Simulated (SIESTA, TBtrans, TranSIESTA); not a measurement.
# Transport through 1 layer of Ag in Rh(111), on the host's in-plane sites, first of a series, part 2 of 2

Aim: the trend of the conductance over a series that starts from 1 layer of Ag in Rh(111), on the host's in-plane sites. The current runs along the third cell vector; the first and last atoms are layers of the leads.

SIESTA 5.4.2, TranSIESTA 5.4.2 and TBtrans 5.4.2; LDA, numerical atomic orbitals (DZP), PseudoDojo norm-conserving files converted to PSML; Green functions with half-infinite leads (the session's first sound run).

So far, conductance (G₀): step 4 (transmission at zero bias, 15 atoms, case layers 1) 0.785; step 6 (2 layers of Ag in Rh(111), on the host's in-plane sites, case …) 0.533; step 8 (3 layers of Ag in Rh(111), on the host's in-plane sites, case …) 0.534.

## (9) The junction at zero bias, 18 atoms, case layers 4

This step: LDA, numerical atomic orbitals (DZP), PseudoDojo norm-conserving files converted to PSML; open system by non-equilibrium Green functions (TranSIESTA 5.4.2).

System of this step: 4 layers of Ag in Rh(111), on the host's in-plane sites. The cell holds 18 atoms: 14 Rh and 4 Ag. Its edges and angles: a = 2.708 Å, b = 2.708 Å, c = 42.210 Å, α = 90.0°, β = 90.0°, γ = 60.0°. Regions: left electrode layer, 3 atoms (3 Rh); scattering region, 12 atoms (8 Rh and 4 Ag); right electrode layer, 3 atoms (3 Rh). The structure's axis is c.

Changed here: layers 4.

The input, DEV.fdf:

```
SystemLabel DEV
NumberOfAtoms 18
NumberOfSpecies 2
%block ChemicalSpeciesLabel
  1 45 Rh
  2 47 Ag
%endblock ChemicalSpeciesLabel
LatticeConstant 1.0 Ang
%block LatticeVectors
  2.708219 0.000000 0.000000
  1.354109 2.345386 0.000000
  0.000000 0.000000 42.209946
%endblock LatticeVectors
AtomicCoordinatesFormat Ang
%block AtomicCoordinatesAndAtomicSpecies
  0.000000 0.000000 1.105626 1
  1.354109 0.781795 3.316877 1
  2.708219 1.563591 5.528129 1
  0.000000 0.000000 7.739380 1
  1.354109 0.781795 9.950632 1
  2.708219 1.563591 12.161883 1
  0.000000 0.000000 14.674062 2
  1.354109 0.781795 17.487168 2
  2.708219 1.563591 20.300274 2
  0.000000 0.000000 23.113381 2
  1.354109 0.781795 25.625559 1
  2.708219 1.563591 27.836811 1
  0.000000 0.000000 30.048062 1
  1.354109 0.781795 32.259314 1
  2.708219 1.563591 34.470566 1
  0.000000 0.000000 36.681817 1
  1.354109 0.781795 38.893069 1
  2.708219 1.563591 41.104320 1
%endblock AtomicCoordinatesAndAtomicSpecies
XC.Functional LDA
XC.Authors PW92
PAO.BasisSize DZP
PAO.EnergyShift 0.01 Ry
PAO.SplitNorm 0.15
Mesh.Cutoff 300 Ry
ElectronicTemperature 300 K
Spin non-polarized
MaxSCFIterations 200
SCF.MustConverge true
SCF.DM.Tolerance 0.002
SCF.H.Tolerance 0.03 eV
TS.SCF.DM.Tolerance 0.0001
TS.SCF.H.Tolerance 2.205e-04 Ry
SCF.Mixer.Method Pulay
SCF.Mixer.Weight 0.05
SCF.Mixer.History 10
WriteMullikenPop 1
%block kgrid.MonkhorstPack
  10 0 0 0.0
  0 10 0 0.0
  0 0 2 0.0
%endblock kgrid.MonkhorstPack
%block TS.Elecs
  Left
  Right
%endblock TS.Elecs
%block TS.Elec.Left
  HS ELEC.TSHS
  DM-init bulk
  chemical-potential Left
  semi-inf-direction -A3
  electrode-position 1
  bulk true
  Eta 0.0001 eV
  Out-of-core true
  tbt.Out-of-core false
%endblock TS.Elec.Left
%block TS.Elec.Right
  HS ELEC.TSHS
  DM-init bulk
  chemical-potential Right
  semi-inf-direction +A3
  electrode-position end -1
  bulk true
  Eta 0.0001 eV
  Out-of-core true
  tbt.Out-of-core false
%endblock TS.Elec.Right
%block TS.ChemPots
  Left
  Right
%endblock TS.ChemPots
%block TS.ChemPot.Left
  mu V/2
  contour.eq
    begin
      C-Left
      T-Left
    end
%endblock TS.ChemPot.Left
%block TS.Contour.C-Left
  part circle
  from -110.0 eV + V/2 to -10 kT + V/2
  points 40
  method g-legendre
%endblock TS.Contour.C-Left
%block TS.Contour.T-Left
  part tail
  from prev to inf
  points 10
  method g-fermi
%endblock TS.Contour.T-Left
%block TS.ChemPot.Right
  mu -V/2
  contour.eq
    begin
      C-Right
      T-Right
    end
%endblock TS.ChemPot.Right
%block TS.Contour.C-Right
  part circle
  from -110.0 eV - V/2 to -10 kT - V/2
  points 40
  method g-legendre
%endblock TS.Contour.C-Right
%block TS.Contour.T-Right
  part tail
  from prev to inf
  points 10
  method g-fermi
%endblock TS.Contour.T-Right
TS.Elecs.Neglect.Principal true
TS.Contours.Eq.Pole 2.5 eV
%block TS.Contours.nEq
  neq
%endblock TS.Contours.nEq
%block TS.Contour.nEq.neq
  part line
  from -|V|/2 - 5 kT to |V|/2 + 5 kT
  delta 0.02 eV
  method mid-rule
%endblock TS.Contour.nEq.neq
Diag.ParallelOverK true
SaveElectrostaticPotential true
DM.UseSaveDM true
SolutionMethod transiesta
TS.Voltage 0 eV
TS.SCF.dQ.Converge false
TS.Contours.nEq.Eta 0.005 eV
```

Started as:

```sh
$ OMP_NUM_THREADS=1 mpirun -n 4 siesta DEV.fdf > s3.scf0.out
```

It took 4 min on 4 MPI ranks of Arm Neoverse V2, shared host; peak memory 1.1 GiB.

The open region is not held to a fixed charge; it ends 1.5e-4 electron under neutrality, which is small.

## (10) T(E) at 0 V, 18 atoms, case layers 4

This step: LDA, numerical atomic orbitals (DZP), PseudoDojo norm-conserving files converted to PSML; open system by non-equilibrium Green functions (TBtrans 5.4.2).

The input, TBT.fdf:

```
TS.Voltage 0 eV
%block TBT.k
  18 0 0 0.0
  0 18 0 0.0
  0 0 1 0.0
%endblock TBT.k
%block TBT.Contour.line
  from -1.02 eV to 1.02 eV
  delta 0.04 eV
  method mid-rule
%endblock TBT.Contour.line
TBT.T.Bulk true
TBT.DOS.Gf true
TBT.T.Eig 0
TBT.Elecs.Eta 0.0001 eV
%include DEV.fdf
```

Started as:

```sh
$ OMP_NUM_THREADS=1 mpirun -n 4 tbtrans TBT.fdf > s3.tbt0.out
```

Wall time 50 s (4 MPI ranks); peak memory 0.2 GiB.

One spin. The transmission by energy, zero at the Fermi level:

```
energy (eV)  transmission
     -1.000         0.404
     -0.960         0.429
     -0.880         0.426
     -0.840         0.447
     -0.800         0.456
     -0.720         0.451
     -0.680         0.477
     -0.640         0.467
     -0.560         0.500
     -0.520         0.510
     -0.440         0.453
     -0.400         0.441
     -0.360         0.443
     -0.280         0.468
     -0.240         0.456
     -0.200         0.459
     -0.160         0.498
     -0.120         0.487
     -0.080         0.476
     -0.040         0.496
      0.000         0.504
      0.040         0.502
      0.080         0.526
      0.120         0.534
      0.200         0.511
      0.240         0.468
      0.280         0.517
      0.360         0.482
      0.400         0.478
      0.440         0.501
      0.520         0.560
      0.560         0.597
      0.600         0.600
      0.640         0.481
      0.680         0.434
      0.720         0.416
      0.800         0.419
      0.840         0.422
      0.880         0.433
      0.960         0.484
      1.000         0.487
```

The conductance is 0.501 G0, 0.64 times that of the case layers 1. Per area that is a resistance of 0.00163 Ω µm², or 1.18 fΩ m² once the contact resistance of the lead's 1.818 channels (thermal mean) is taken off.

## (11) Self-consistent junction, 0 V, 18 atoms, case layers 5

This step: LDA, numerical atomic orbitals (DZP), PseudoDojo norm-conserving files converted to PSML; open system by non-equilibrium Green functions (TranSIESTA 5.4.2).

System of this step: 5 layers of Ag in Rh(111), on the host's in-plane sites. The cell holds 18 atoms: 13 Rh and 5 Ag. Its edges and angles: a = 2.708 Å, b = 2.708 Å, c = 42.812 Å, α = 90.0°, β = 90.0°, γ = 60.0°. Regions: left electrode layer, 3 atoms (3 Rh); scattering region, 12 atoms (7 Rh and 5 Ag); right electrode layer, 3 atoms (3 Rh). The structure's axis is c.

Changed here: layers 5.

Changes to DEV.fdf since step 9:

```diff
@@ -11,3 +11,3 @@
   1.354109 2.345386 0.000000
-  0.000000 0.000000 42.209946
+  0.000000 0.000000 42.811800
 %endblock LatticeVectors
@@ -25,10 +25,10 @@
   0.000000 0.000000 23.113381 2
-  1.354109 0.781795 25.625559 1
-  2.708219 1.563591 27.836811 1
-  0.000000 0.000000 30.048062 1
-  1.354109 0.781795 32.259314 1
-  2.708219 1.563591 34.470566 1
-  0.000000 0.000000 36.681817 1
-  1.354109 0.781795 38.893069 1
-  2.708219 1.563591 41.104320 1
+  1.354109 0.781795 25.926487 2
+  2.708219 1.563591 28.438666 1
+  0.000000 0.000000 30.649917 1
+  1.354109 0.781795 32.861169 1
+  2.708219 1.563591 35.072420 1
+  0.000000 0.000000 37.283672 1
+  1.354109 0.781795 39.494923 1
+  2.708219 1.563591 41.706175 1
 %endblock AtomicCoordinatesAndAtomicSpecies
```

Started as:

```sh
$ OMP_NUM_THREADS=1 mpirun -n 4 siesta DEV.fdf > s4.scf0.out
```

Wall time 5.5 min (4 MPI ranks); peak memory 1.1 GiB.

The open region is not held to a fixed charge; it ends 1.9e-4 electron under neutrality, which is small.

## (12) T(E) at 0 V, 18 atoms, case layers 5

This step: LDA, numerical atomic orbitals (DZP), PseudoDojo norm-conserving files converted to PSML; open system by non-equilibrium Green functions (TBtrans 5.4.2).

TBT.fdf is that of step 10.

Started as:

```sh
$ OMP_NUM_THREADS=1 mpirun -n 4 tbtrans TBT.fdf > s4.tbt0.out
```

The job ended after 50 s (4 MPI ranks; peak memory 0.2 GiB).

One spin. The transmission by energy, zero at the Fermi level:

```
energy (eV)  transmission
     -1.000         0.388
     -0.920         0.436
     -0.800         0.400
     -0.720         0.426
     -0.600         0.408
     -0.520         0.485
     -0.440         0.466
     -0.320         0.479
     -0.240         0.477
     -0.160         0.501
     -0.040         0.517
      0.000         0.516
      0.040         0.515
      0.120         0.519
      0.160         0.516
      0.240         0.457
      0.280         0.509
      0.320         0.492
      0.400         0.534
      0.440         0.486
      0.520         0.477
      0.600         0.420
      0.720         0.459
      0.760         0.508
      0.800         0.459
      0.920         0.420
      1.000         0.451
```

The conductance is 0.514 G0, 0.65 times that of the case layers 1. Per area that is a resistance of 0.00160 Ω µm², or 1.14 fΩ m² once the contact resistance of the lead's 1.818 channels (thermal mean) is taken off.

## (13) The junction at zero bias, 18 atoms, case layers 6

This step: LDA, numerical atomic orbitals (DZP), PseudoDojo norm-conserving files converted to PSML; open system by non-equilibrium Green functions (TranSIESTA 5.4.2).

System of this step: 6 layers of Ag in Rh(111), on the host's in-plane sites. The cell holds 18 atoms: 12 Rh and 6 Ag. Its edges and angles: a = 2.708 Å, b = 2.708 Å, c = 43.414 Å, α = 90.0°, β = 90.0°, γ = 60.0°. Regions: left electrode layer, 3 atoms (3 Rh); scattering region, 12 atoms (6 Rh and 6 Ag); right electrode layer, 3 atoms (3 Rh). The structure's axis is c.

Changed here: layers 6.

Changes to DEV.fdf since step 11:

```diff
@@ -11,3 +11,3 @@
   1.354109 2.345386 0.000000
-  0.000000 0.000000 42.811800
+  0.000000 0.000000 43.413655
 %endblock LatticeVectors
@@ -26,9 +26,9 @@
   1.354109 0.781795 25.926487 2
-  2.708219 1.563591 28.438666 1
-  0.000000 0.000000 30.649917 1
-  1.354109 0.781795 32.861169 1
-  2.708219 1.563591 35.072420 1
-  0.000000 0.000000 37.283672 1
-  1.354109 0.781795 39.494923 1
-  2.708219 1.563591 41.706175 1
+  2.708219 1.563591 28.739593 2
+  0.000000 0.000000 31.251772 1
+  1.354109 0.781795 33.463023 1
+  2.708219 1.563591 35.674275 1
+  0.000000 0.000000 37.885526 1
+  1.354109 0.781795 40.096778 1
+  2.708219 1.563591 42.308029 1
 %endblock AtomicCoordinatesAndAtomicSpecies
```

Started as:

```sh
$ OMP_NUM_THREADS=1 mpirun -n 4 siesta DEV.fdf > s5.scf0.out
```

Run time: 4.9 min. Hardware: 4 MPI ranks; peak memory 1.1 GiB.

The open region is not held to a fixed charge; it ends 0.0011 electron over neutrality, which is small.

## (14) T(E) at 0 V, 18 atoms, case layers 6

This step: LDA, numerical atomic orbitals (DZP), PseudoDojo norm-conserving files converted to PSML; open system by non-equilibrium Green functions (TBtrans 5.4.2).

TBT.fdf is that of step 12.

Started as:

```sh
$ OMP_NUM_THREADS=1 mpirun -n 4 tbtrans TBT.fdf > s5.tbt0.out
```

Wall time 50 s (4 MPI ranks); peak memory 0.21 GiB.

One spin. Transmission against energy, zero at the Fermi level:

```
energy (eV)  transmission
     -1.000         0.425
     -0.920         0.396
     -0.880         0.378
     -0.800         0.361
     -0.720         0.448
     -0.640         0.469
     -0.600         0.440
     -0.520         0.476
     -0.480         0.488
     -0.440         0.466
     -0.360         0.450
     -0.320         0.429
     -0.240         0.429
     -0.160         0.461
     -0.120         0.482
     -0.040         0.483
      0.000         0.487
      0.040         0.512
      0.080         0.520
      0.120         0.517
      0.160         0.496
      0.240         0.493
      0.280         0.615
      0.320         0.550
      0.360         0.547
      0.440         0.481
      0.520         0.455
      0.600         0.412
      0.640         0.409
      0.720         0.443
      0.800         0.451
      0.880         0.403
      0.920         0.404
      1.000         0.434
```

The conductance is 0.493 G0, 0.63 times that of the case layers 1. Per area that is a resistance of 0.00166 Ω µm², or 1.21 fΩ m² once the contact resistance of the lead's 1.818 channels (thermal mean) is taken off.

## (15) The series together

Results by setting:

```
    case  conductance (G₀)
layers 1            0.7853
layers 2            0.5331
layers 3            0.5341
layers 4            0.5014
layers 5            0.5137
layers 6            0.4932
```

The runs together. Transmission against energy, zero at the Fermi level:

```
energy (eV)  layers 1  layers 2  layers 3  layers 4  layers 5  layers 6
     -1.000     0.667     0.420     0.445     0.404     0.388     0.425
     -0.960     0.700     0.435     0.447     0.429     0.408     0.434
     -0.840     0.606     0.418     0.419     0.447     0.456     0.365
     -0.720     0.640     0.481     0.416     0.451     0.426     0.448
     -0.560     0.643     0.493     0.472     0.500     0.446     0.459
     -0.440     0.700     0.497     0.462     0.453     0.466     0.466
     -0.280     0.692     0.469     0.479     0.468     0.467     0.436
     -0.160     0.739     0.493     0.547     0.498     0.501     0.461
     -0.040     0.802     0.519     0.534     0.496     0.517     0.483
      0.000     0.765     0.530     0.542     0.504     0.516     0.487
      0.160     0.800     0.539     0.539     0.505     0.516     0.496
      0.280     0.745     0.549     0.513     0.517     0.509     0.615
      0.440     0.606     0.493     0.532     0.501     0.486     0.481
      0.560     0.530     0.451     0.457     0.597     0.421     0.426
      0.720     0.469     0.539     0.414     0.416     0.459     0.443
      0.840     0.459     0.484     0.466     0.422     0.402     0.426
      1.000     0.505     0.470     0.478     0.487     0.451     0.434
```

## (16) Trend over the series

This step: conductance over a series of junctions (SIESTA post-processed).

The members are gathered to read the trend.

Conductance against layers:

```
layers  conductance (G0 = 2e²/h, a cell)
  1.00                             0.785
  2.00                             0.533
  3.00                             0.534
  4.00                             0.501
  5.00                             0.514
  6.00                             0.493
```

## (17) Summary of results

| Property | Result |
| --- | --- |
| conductance, layers 1 | 0.785 G₀ |
| conductance, layers 6 | 0.493 G₀ |

In words: The conductance goes from 0.785 to 0.493 G0 as the number of layers goes from 1 to 6, falling but for a rise from 2 to 3 and 4 to 5. In the case layers 1 the junction passes 43 % of what the lead's channels allow. The geometry stands as built, unrelaxed. The transverse mesh and the energy step were not refined, so the conductance is not shown to be converged. TranSIESTA warns that the electrodes have fewer than the 20 k-points along the current that it recommends. The film keeps the host's in-plane lattice and layer stacking, a strained phase that need not be stable. Of the session's 22 records, 8 are not shown: repeated electrode runs and relaxations, cycles of the same form as earlier ones, some side tests of settings, or summaries that rest on unsound runs.

[Logs are printed without paths, hosts, clocks, repeated set-up lines and the standing remarks that a program may print on its own settings, such as how far it seeks lower states.]

[Hosts, paths, dates, database ids (printed as entryN), source tags and the programs' standing remarks are cut or masked in the printed files.]
